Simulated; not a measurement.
# Calculated records

```cif
data_bas
_symmetry_space_group_name_H-M 'P 1'
_symmetry_Int_Tables_number 1
_cell_length_a 3.3706
_cell_length_b 3.3706
_cell_length_c 26.0024
_cell_angle_alpha 90.000
_cell_angle_beta 90.000
_cell_angle_gamma 120.000
_cell_volume 255.84
loop_
_atom_site_label
_atom_site_type_symbol
_atom_site_fract_x
_atom_site_fract_y
_atom_site_fract_z
_atom_site_occupancy
As1 As 0.66667 0.33333 0.34639 1
B2 B 0.33333 0.66667 0.34612 1
As3 As 0.33333 0.66667 0.50000 1
B4 B 0.66667 0.33333 0.50000 1
As5 As 0.66667 0.33333 0.65361 1
B6 B 0.33333 0.66667 0.65388 1
_calc_subject '3-layer honeycomb BAs (AA') in a perpendicular field'
_calc_method 'plane-wave DFT, PBE-D3(BJ), built-in PAW (set soft_1); PAW set soft_1 (and 1 further level or step)'
_calc_program 'unnamed code'
_calc_settings_of_one_run 'cutoff 420 eV, 18×18×1 k-mesh, smearing width 0.02585 eV, 3 layers, stack 3-layer honeycomb BAs (AA'), PAW set soft 1'
_calc_cost '6 runs, 2.9 min in all on 2 threads of AMD EPYC 9R14 (Zen 4), shared host (the runs of this entry)'
_calc_notes 'The program’s warnings: xc potential rough in thin density. Semilocal functionals give gaps that are too small, and excitons are not included. Spin-orbit coupling is left out.'
_calc_gap_without_field '0.693 eV'
_calc_ionisation_energy_upper_face '4.93 eV'
_calc_electron_affinity_upper_face '4.22 eV'
_calc_equivalent_conductor_thickness_atoms_held '9.37 Å'
```

[Logs are printed without paths, hosts, clocks, repeated set-up lines and the standing remarks that a program may print on its own settings, such as how far it seeks lower states.]

[Hosts, paths, dates, database ids (printed as entryN), source tags and the programs' standing remarks are cut or masked in the printed files.]

[Maps of the electrostatic potential energy from the program leave out the sawtooth potential of an applied field or a dipole correction, so their vacuum need not be flat; planar profiles and work functions include it.]
